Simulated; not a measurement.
## V(100) / 1 layer Au(100) / V(100): resistance against film thickness

Wanted: interface resistance and thickness dependence for V(100) / 1 layer Au(100) / V(100).

Calculated with an electronic-structure code; plane-wave DFT, LDA, PAW files; ballistic transport by layer matching (Landauer), zero bias.

Most raw output is cut from this account.

**1. The starting structure**

The cell holds 11 atoms: 10 V and 1 Au. Cell: a = 3.026 Å, b = 3.026 Å, c = 17.116 Å, α = 84.9°, β = 84.9°, γ = 90.0°. It derives from V and Au. Regions: lead, 10 atoms (10 V); films, 1 atom (1 Au). The structure is stacked along c, and the current runs across the ab planes.

**2. With 1 layer**

The film is laid into the lead at the lead's in-plane lattice, and the cell closes on the lead's own image. The mesh across the current, 24×24, is finer than the density's, because channels open and close sharply across the zone. Energies from -1 to 1 eV in steps of 0.036 eV cover the slope of the Fermi function at 300 K, so the program can form a conductance.

File input.yaml:

```yaml
crystal:
  lattice:
    - [3.026, 0.0, 0.0]
    - [0.0, 3.026, 0.0]
    - [1.513, 1.513, 16.9819262852]
  atoms:
    - { symbol: V, position: [0.9777263195, 0.9777263195, 0.044547361] }
    - { symbol: V, position: [0.4331789586, 0.4331789586, 0.1336420829] }
    - { symbol: V, position: [0.8886315976, 0.8886315976, 0.2227368048] }
    - { symbol: V, position: [0.3440842366, 0.3440842366, 0.3118315267] }
    - { symbol: V, position: [0.7995368757, 0.7995368757, 0.4009262486] }
    - { symbol: Au, position: [0.25, 0.25, 0.5] }
    - { symbol: V, position: [0.7004631243, 0.7004631243, 0.5990737514] }
    - { symbol: V, position: [0.1559157634, 0.1559157634, 0.6881684733] }
    - { symbol: V, position: [0.6113684024, 0.6113684024, 0.7772631952] }
    - { symbol: V, position: [0.0668210414, 0.0668210414, 0.8663579171] }
    - { symbol: V, position: [0.5222736805, 0.5222736805, 0.955452639] }
kpoints:
  mp_grid: { grid: [12, 12, 3] }
hamiltonian:
  xc: lda
scf:
  occupations: { method: fermi_dirac, width: 0.1 }
output:
  transmission: { leads: [[0, 1]], kmesh: [24, 24], e_range: [-1.0, 1.0], de: 0.036 }
  write_potential: true
  write_density: true
  volumetric_format: npy
  elf: true
```

The run is started by

```console
dft run input.yaml --threads 4 --pin off --max-ram 8192MiB --backend cpu --events-out ev --progress --plain --runs-dir out
```

Run time: 4.8 min. Hardware: 4 threads of Arm Neoverse V2, shared host; peak memory 1.4 GiB.

This run has no spin polarisation, although V can carry a moment.

Numbers from this step:

```
free energy                                                                : -41469.0374 eV
energy at zero smearing                                                    : -41468.7486 eV
Fermi energy                                                               : 16.37 eV
cell area                                                                  : 9.157 Å²
step of the lead's potential                                               : 13.8 meV
ballistic conductance of the lead                                          : 2.15e15 S/m²
estimated errors of the lead's conductance                                 : 0, 3.3, 0.9 % (band edges, k-mesh, distance from neutral)
lead conductance per cell                                                  : 2.544 G₀
conductance of the junction                                                : 8.22e14 S/m²
junction conductance per cell                                              : 0.9714 G₀
estimated errors of the junction's conductance                             : 0.3, 0.5, 3.3, 8.9, 0 % (energy step, band edges, k-mesh, leads' steps, distance from neutral)
area resistance that the stack adds (contact term taken off, spin by spin) : 0.7520 fΩ m²
```

Per spin. Transmission, zone mean against energy, zero at the Fermi level:

```
energy (eV)  transmission, zone mean
     -1.000                    0.528
     -0.928                    0.590
     -0.856                    0.606
     -0.784                    0.640
     -0.712                    0.705
     -0.676                    0.711
     -0.604                    0.704
     -0.532                    0.721
     -0.460                    0.650
     -0.388                    0.667
     -0.316                    0.797
     -0.244                    0.878
     -0.172                    0.937
     -0.100                    0.970
     -0.028                    0.976
      0.008                    0.970
      0.044                    0.979
      0.080                    0.947
      0.152                    0.894
      0.224                    0.767
      0.296                    0.642
      0.368                    0.492
      0.440                    0.462
      0.512                    0.429
      0.584                    0.395
      0.656                    0.365
      0.692                    0.357
      0.764                    0.339
      0.836                    0.310
      0.908                    0.274
      0.980                    0.283
```

Per spin. Table of open channels, zone mean, lead by energy, zero at the Fermi level:

energy (eV), open channels, zone mean, lead and a bar from the least value:
```
   -1.000       1.91 ##############
   -0.892       1.99 ################
   -0.820       2.10 #################
   -0.712       2.22 ###################
   -0.640       2.35 #####################
   -0.532       2.40 ######################
   -0.424       2.33 #####################
   -0.352       2.45 #######################
   -0.244       2.89 ##############################
   -0.136       2.83 #############################
   -0.064       2.75 ############################
    0.008       2.52 ########################
    0.044       2.47 #######################
    0.116       2.21 ###################
    0.224       1.96 ###############
    0.332       1.69 ###########
    0.404       1.30 ####
    0.512       1.19 ###
    0.620       1.12 #
    0.692       1.12 #
    0.800       1.03 
    0.872       1.05 
    0.980       1.10 #
```

Transmission over k1 and k2. At 0.0080 eV from the Fermi level.

Values, 12 rows by 16 columns, each cell a mean:
```
1.83 1.82 1.15 0.24 0.28 1.13 1.56 1.89 2.05 1.80 1.42 0.94 0.08 0.34 1.61 1.83
1.12 0.93 0.91 0.39 0.49 1.01 1.41 1.68 1.73 1.64 1.24 0.92 0.28 0.59 0.93 1.01
0.09 0.10 0.23 0.60 0.58 0.56 0.76 1.17 1.40 1.05 0.65 0.54 0.65 0.46 0.16 0.09
1.01 1.05 1.00 0.70 0.47 0.50 0.92 1.05 1.18 1.02 0.77 0.47 0.53 0.77 1.08 1.02
1.41 1.64 1.55 0.92 0.84 0.95 0.57 0.10 0.37 0.19 0.80 0.92 0.81 1.05 1.72 1.56
2.06 2.02 1.78 1.35 1.45 1.09 0.36 0.04 0.08 0.03 0.68 1.21 1.42 1.46 1.92 2.05
1.74 1.87 1.73 1.17 1.18 0.99 0.19 0.01 0.05 0.00 0.49 1.08 1.13 1.31 1.88 1.83
1.28 1.43 1.30 0.75 0.59 0.75 0.88 0.55 0.85 0.64 0.91 0.67 0.61 0.82 1.50 1.37
0.47 0.40 0.51 0.68 0.47 0.47 0.80 1.22 1.45 1.12 0.62 0.45 0.54 0.73 0.38 0.40
0.40 0.26 0.55 0.36 0.69 0.73 0.94 1.28 1.42 1.20 0.81 0.74 0.57 0.32 0.52 0.33
1.63 1.67 1.02 0.39 0.25 1.19 1.68 1.90 1.94 1.88 1.53 0.98 0.10 0.49 1.39 1.66
1.87 1.82 1.23 0.28 0.35 1.09 1.39 1.82 2.10 1.68 1.30 0.92 0.11 0.52 1.58 1.84
```
Columns: k1 (b1) from -0.5 to 0.458; rows upwards: k2 (b2) from -0.5 to 0.458.

Open channels over k1 and k2. At 0.0080 eV from the Fermi level.

Ten even steps from '_' (0.00) to '@' (5.00):
```
==========::====**%%%%%%%%%%%%%%**====::========
========::::__****%%%%@@@@@@%%%%****__::::======
========::::__::**@@@@@@@@@@@@@@**::__::::======
====::::::__::::::%%@@@@@@@@@@%%::::::__::::::==
__::::::__::::::====**@@@@@@**====::::::__::::::
====____::::::======**********======::::::____==
====**::::::======**************======::::::**==
%%******::========**************========::******
%%%%%%@@%%====********::**::********====%%@@%%%%
%%%%%%@@@@**********::::::::::**********@@@@%%%%
%%%%@@@@@@@@******::::::::::::::******@@@@@@@@%%
%%%%@@@@@@@@********::::::::::********@@@@@@@@%%
%%%%@@@@@@@@******::::::::::::::******@@@@@@@@%%
%%%%%%@@@@**********::::::::::**********@@@@%%%%
%%%%%%@@%%====********::**::********====%%@@%%%%
%%******::========**************========::******
====**::::::======**************======::::::**==
====____::::::======**********======::::::____==
__::::::__::::::====**@@@@@@**====::::::__::::::
====::::::__::::::%%@@@@@@@@@@%%::::::__::::::==
========::::__::**@@@@@@@@@@@@@@**::__::::======
========::::__****%%%%@@@@@@%%%%****__::::======
==========::====**%%%%%%%%%%%%%%**====::========
==========__====%%%%%%%%%%%%%%%%%%====__========
```
Columns: k1 (b1) from -0.5 to 0.458; rows upwards: k2 (b2) from -0.5 to 0.458.

ELF in the ca plane at fractional y = 0.067, with atoms of V within 0.2 Å of it. It is the smooth field of the valence electrons, not physical close to the nuclei.

Values, 5 rows by 16 columns, each cell a mean:
```
0.56 0.37 0.32 0.56 0.31 0.35 0.21 0.23 0.29 0.22 0.27 0.24 0.41 0.36 0.36 0.34
0.24 0.26 0.30 0.26 0.25 0.28 0.18 0.23 0.26 0.16 0.42 0.39 0.41 0.35 0.33 0.42
0.40 0.36 0.21 0.37 0.23 0.20 0.26 0.35 0.37 0.28 0.26 0.25 0.43 0.32 0.37 0.41
0.24 0.27 0.27 0.31 0.23 0.20 0.35 0.41 0.47 0.32 0.39 0.50 0.35 0.38 0.34 0.41
0.60 0.37 0.33 0.33 0.24 0.24 0.20 0.36 0.41 0.32 0.40 0.56 0.28 0.55 0.50 0.28
```
Columns run along c (17.1 Å), rows up along a (3.0 Å). Atoms in or near the plane, at fractional coordinates: V at (0.87, 0.07).

Valence density in the ca plane at fractional y = 0.067, with atoms of V within 0.2 Å of it. It is the smooth field of the valence electrons, not physical close to the nuclei.

Values in units of 1e0 e/Å³, 5 rows by 16 columns, each cell a mean:
```
4.4 1.8 0.3 2.9 0.6 0.3 0.6 0.3 0.3 0.2 0.4 0.6 0.2 1.9 1.8 0.3
0.5 0.4 0.3 0.8 0.4 0.3 0.5 0.3 0.3 0.3 0.3 0.2 0.2 0.3 0.3 0.2
0.2 0.2 0.3 0.2 0.3 0.4 0.3 0.9 1.2 0.3 0.4 0.4 0.2 0.3 0.3 0.2
0.7 0.3 0.3 0.3 0.4 0.5 0.2 2.1 3.5 0.3 2.3 3.8 0.3 2.1 1.5 0.2
5.2 1.7 0.3 1.2 0.4 0.3 0.3 1.0 1.8 0.3 2.4 4.7 0.3 6.6 5.3 0.3
```
Columns run along c (17.1 Å), rows up along a (3.0 Å). Atoms in or near the plane, at fractional coordinates: V at (0.87, 0.07).

Electrostatic potential energy in the ca plane at fractional y = 0.067, with atoms of V within 0.2 Å of it. With pseudopotentials it is smooth inside the atoms' cores, unlike the true potential.

Values in eV, 5 rows by 16 columns, each cell a mean:
```
-10   0  14 -13   8  15   0  15  15  15  11   6  17  -2  -2  16
  9  12  15   2  12  14   4  15  16  14  17  17  18  16  16  18
 17  17  14  17  12   8  15   6   2  16  11  10  18  15  16  18
  5  13  15  15  11   6  17  -3 -11  17  -3  -8  16  -4   1  17
-12   0  15  -4  12  14  13   5  -4  17  -3 -10  15  -8  -6  15
```
Columns run along c (17.1 Å; values clipped at the 3rd and 97th percentile), rows up along a (3.0 Å). Atoms in or near the plane, at fractional coordinates: V at (0.87, 0.07).

The lead's potential steps by 14 meV from period to period, small in itself. The program estimates the junction's conductance to 3.3 % from the k-mesh, 0 % from the leads' distance from neutral and 8.9 % from their steps.

By hand: 1/G − 1/G_lead = 1/0.8219 − 1/2.152 = 0.752 fΩ m² with G in 10¹⁵ S/m².

**3. With 3 layers, k-mesh 12×12×2, film layers 3**

The stack now holds 3 film layers; the k-mesh follows the cell, and the energies span -0.27 to 0.27 eV.

System of this step: V(100) / 3 layers Au(100) / V(100). The cell holds 13 atoms: 10 V and 3 Au. Cell: a = 3.026 Å, b = 3.026 Å, c = 20.796 Å, α = 85.8°, β = 85.8°, γ = 90.0°. It derives from V and Au. Regions: lead, 10 atoms (10 V); films, 3 atoms (3 Au). The structure is stacked along c, and the current runs across the ab planes.

File input.yaml:

```yaml
crystal:
  lattice:
    - [3.026, 0.0, 0.0]
    - [0.0, 3.026, 0.0]
    - [1.513, 1.513, 20.6857788557]
  atoms:
    - { symbol: V, position: [0.9817144908, 0.9817144908, 0.0365710184] }
    - { symbol: V, position: [0.4451434723, 0.4451434723, 0.1097130553] }
    - { symbol: V, position: [0.9085724539, 0.9085724539, 0.1828550922] }
    - { symbol: V, position: [0.3720014355, 0.3720014355, 0.2559971291] }
    - { symbol: V, position: [0.835430417, 0.835430417, 0.329139166] }
    - { symbol: Au, position: [0.2947632719, 0.2947632719, 0.4104734563] }
    - { symbol: Au, position: [0.75, 0.75, 0.5] }
    - { symbol: Au, position: [0.2052367281, 0.2052367281, 0.5895265437] }
    - { symbol: V, position: [0.664569583, 0.664569583, 0.670860834] }
    - { symbol: V, position: [0.1279985645, 0.1279985645, 0.7440028709] }
    - { symbol: V, position: [0.5914275461, 0.5914275461, 0.8171449078] }
    - { symbol: V, position: [0.0548565277, 0.0548565277, 0.8902869447] }
    - { symbol: V, position: [0.5182855092, 0.5182855092, 0.9634289816] }
kpoints:
  mp_grid: { grid: [12, 12, 2] }
hamiltonian:
  xc: lda
scf:
  occupations: { method: fermi_dirac, width: 0.1 }
output:
  transmission:
    leads: [[0, 1]]
    kmesh: [24, 24]
    e_range: [-0.27, 0.27]
    de: 0.036
  write_potential: true
  write_density: true
  volumetric_format: npy
```

It took 2.5 min on 4 threads; peak memory 1.6 GiB; 8.9 min of CPU time.

Numbers from this step:

| Property | Result |
| --- | --- |
| free energy | -67199.1865 eV |
| energy at zero smearing | -67198.8968 eV |
| Fermi energy | 17.13 eV |
| step of the lead's potential | 11.3 meV |
| estimated errors of the lead's conductance | 0, 3.3, 0.8 % (band edges, k-mesh, distance from neutral) |
| lead conductance per cell | 2.545 G₀ |
| conductance of the junction | 4.84e14 S/m² |
| junction conductance per cell | 0.5722 G₀ |
| estimated errors of the junction's conductance | 0.3, 0.8, 5.6, 10.3, 0.3 % (energy step, band edges, k-mesh, leads' steps, distance from neutral) |
| area resistance that the stack adds (contact term taken off, spin by spin) | 1.601 fΩ m² |

Per spin. Transmission, zone mean against energy, zero at the Fermi level:

```
energy (eV)  transmission, zone mean
     -0.270                    0.464
     -0.234                    0.490
     -0.198                    0.503
     -0.162                    0.536
     -0.126                    0.567
     -0.090                    0.597
     -0.054                    0.602
     -0.018                    0.566
      0.018                    0.577
      0.054                    0.558
      0.090                    0.578
      0.126                    0.534
      0.162                    0.509
      0.198                    0.484
      0.234                    0.488
      0.270                    0.457
```

The conductance of the junction is 4.8e14 S/m², 41 % under the 8.2e14 S/m² of the last finished run.

**4. With 5 layers, k-mesh 12×12×1, film layers 5**

The stack now holds 5 film layers; the k-mesh follows the cell, and the energies span -0.27 to 0.27 eV.

System of this step: V(100) / 5 layers Au(100) / V(100). The cell holds 15 atoms: 10 V and 5 Au. Its edges and angles: a = 3.026 Å, b = 3.026 Å, c = 24.483 Å, α = 86.5°, β = 86.5°, γ = 90.0°. It derives from V and Au. Regions: lead, 10 atoms (10 V); films, 5 atoms (5 Au). The structure is stacked along c, and the current runs across the ab planes.

File input.yaml:

```yaml
crystal:
  lattice:
    - [3.026, 0.0, 0.0]
    - [0.0, 3.026, 0.0]
    - [1.513, 1.513, 24.3896314262]
  atoms:
    - { symbol: V, position: [0.9844913606, 0.9844913606, 0.0310172789] }
    - { symbol: V, position: [0.4534740817, 0.4534740817, 0.0930518367] }
    - { symbol: V, position: [0.9224568028, 0.9224568028, 0.1550863945] }
    - { symbol: V, position: [0.3914395239, 0.3914395239, 0.2171209522] }
    - { symbol: V, position: [0.860422245, 0.860422245, 0.27915551] }
    - { symbol: Au, position: [0.3259308844, 0.3259308844, 0.3481382311] }
    - { symbol: Au, position: [0.7879654422, 0.7879654422, 0.4240691156] }
    - { symbol: Au, position: [0.25, 0.25, 0.5] }
    - { symbol: Au, position: [0.7120345578, 0.7120345578, 0.5759308844] }
    - { symbol: Au, position: [0.1740691156, 0.1740691156, 0.6518617689] }
    - { symbol: V, position: [0.639577755, 0.639577755, 0.72084449] }
    - { symbol: V, position: [0.1085604761, 0.1085604761, 0.7828790478] }
    - { symbol: V, position: [0.5775431972, 0.5775431972, 0.8449136055] }
    - { symbol: V, position: [0.0465259183, 0.0465259183, 0.9069481633] }
    - { symbol: V, position: [0.5155086394, 0.5155086394, 0.9689827211] }
kpoints:
  mp_grid: { grid: [12, 12, 1] }
hamiltonian:
  xc: lda
scf:
  occupations: { method: fermi_dirac, width: 0.1 }
output:
  transmission:
    leads: [[0, 1]]
    kmesh: [24, 24]
    e_range: [-0.27, 0.27]
    de: 0.036
  write_potential: true
  write_density: true
  volumetric_format: npy
```

The job ended after 2.9 min (4 threads; peak memory 1.4 GiB).

Numbers from this step:

| Quantity | Value |
| --- | --- |
| free energy | -92929.0810 eV |
| energy at zero smearing | -92928.7923 eV |
| Fermi energy | 17.62 eV |
| step of the lead's potential | 10.2 meV |
| estimated errors of the lead's conductance | 0, 3.3, 0.7 % (band edges, k-mesh, distance from neutral) |
| lead conductance per cell | 2.546 G₀ |
| conductance of the junction | 3.91e14 S/m² |
| junction conductance per cell | 0.4616 G₀ |
| estimated errors of the junction's conductance | 0.5, 1.2, 7.9, 13.3, 0.7 % (energy step, band edges, k-mesh, leads' steps, distance from neutral) |
| area resistance that the stack adds (contact term taken off, spin by spin) | 2.096 fΩ m² |

Per spin. The transmission, zone mean by energy, zero at the Fermi level:

```
energy (eV)  transmission, zone mean
     -0.270                    0.553
     -0.234                    0.560
     -0.198                    0.534
     -0.162                    0.536
     -0.126                    0.541
     -0.090                    0.531
     -0.054                    0.484
     -0.018                    0.460
      0.018                    0.452
      0.054                    0.439
      0.090                    0.443
      0.126                    0.444
      0.162                    0.412
      0.198                    0.388
      0.234                    0.409
      0.270                    0.351
```

The conductance of the junction is 3.9e14 S/m², 19 % under the 4.8e14 S/m² of the last finished run.

**5. With 7 layers, k-mesh 12×12×1, film layers 7**

The stack now holds 7 film layers; the k-mesh follows the cell, and the energies span -0.27 to 0.27 eV.

System of this step: V(100) / 7 layers Au(100) / V(100). The cell holds 17 atoms: 10 V and 7 Au. Its edges and angles: a = 3.026 Å, b = 3.026 Å, c = 28.175 Å, α = 86.9°, β = 86.9°, γ = 90.0°. It derives from V and Au. Regions: lead, 10 atoms (10 V); films, 7 atoms (7 Au). The structure is stacked along c, and the current runs across the ab planes.

File input.yaml:

```yaml
crystal:
  lattice:
    - [3.026, 0.0, 0.0]
    - [0.0, 3.026, 0.0]
    - [1.513, 1.513, 28.0934839967]
  atoms:
    - { symbol: V, position: [0.9865360238, 0.9865360238, 0.0269279524] }
    - { symbol: V, position: [0.4596080714, 0.4596080714, 0.0807838572] }
    - { symbol: V, position: [0.932680119, 0.932680119, 0.134639762] }
    - { symbol: V, position: [0.4057521666, 0.4057521666, 0.1884956668] }
    - { symbol: V, position: [0.8788242142, 0.8788242142, 0.2423515717] }
    - { symbol: Au, position: [0.348880204, 0.348880204, 0.3022395921] }
    - { symbol: Au, position: [0.815920136, 0.815920136, 0.368159728] }
    - { symbol: Au, position: [0.282960068, 0.282960068, 0.434079864] }
    - { symbol: Au, position: [0.75, 0.75, 0.5] }
    - { symbol: Au, position: [0.217039932, 0.217039932, 0.565920136] }
    - { symbol: Au, position: [0.684079864, 0.684079864, 0.631840272] }
    - { symbol: Au, position: [0.151119796, 0.151119796, 0.6977604079] }
    - { symbol: V, position: [0.6211757858, 0.6211757858, 0.7576484283] }
    - { symbol: V, position: [0.0942478334, 0.0942478334, 0.8115043332] }
    - { symbol: V, position: [0.567319881, 0.567319881, 0.865360238] }
    - { symbol: V, position: [0.0403919286, 0.0403919286, 0.9192161428] }
    - { symbol: V, position: [0.5134639762, 0.5134639762, 0.9730720476] }
kpoints:
  mp_grid: { grid: [12, 12, 1] }
hamiltonian:
  xc: lda
scf:
  occupations: { method: fermi_dirac, width: 0.1 }
output:
  transmission:
    leads: [[0, 1]]
    kmesh: [24, 24]
    e_range: [-0.27, 0.27]
    de: 0.036
  write_potential: true
  write_density: true
  volumetric_format: npy
```

It took 3.6 min on 4 threads; peak memory 1.9 GiB.

Numbers from this step:

| Item | Value |
| --- | --- |
| free energy | -118658.9783 eV |
| energy at zero smearing | -118658.6830 eV |
| Fermi energy | 17.99 eV |
| lead conductance per cell | 2.545 G₀ |
| conductance of the junction | 3.68e14 S/m² |
| junction conductance per cell | 0.4355 G₀ |
| estimated errors of the junction's conductance | 0.2, 1.1, 11.7, 9.2, 0.4 % (energy step, band edges, k-mesh, leads' steps, distance from neutral) |
| area resistance that the stack adds (contact term taken off, spin by spin) | 2.250 fΩ m² |

(Part 1 of 2 ends here.)

[Logs are printed without paths, hosts, clocks, repeated set-up lines and the standing remarks that a program may print on its own settings, such as how far it seeks lower states.]

[Hosts, paths, dates, database ids (printed as entryN), source tags and the programs' standing remarks are cut or masked in the printed files.]
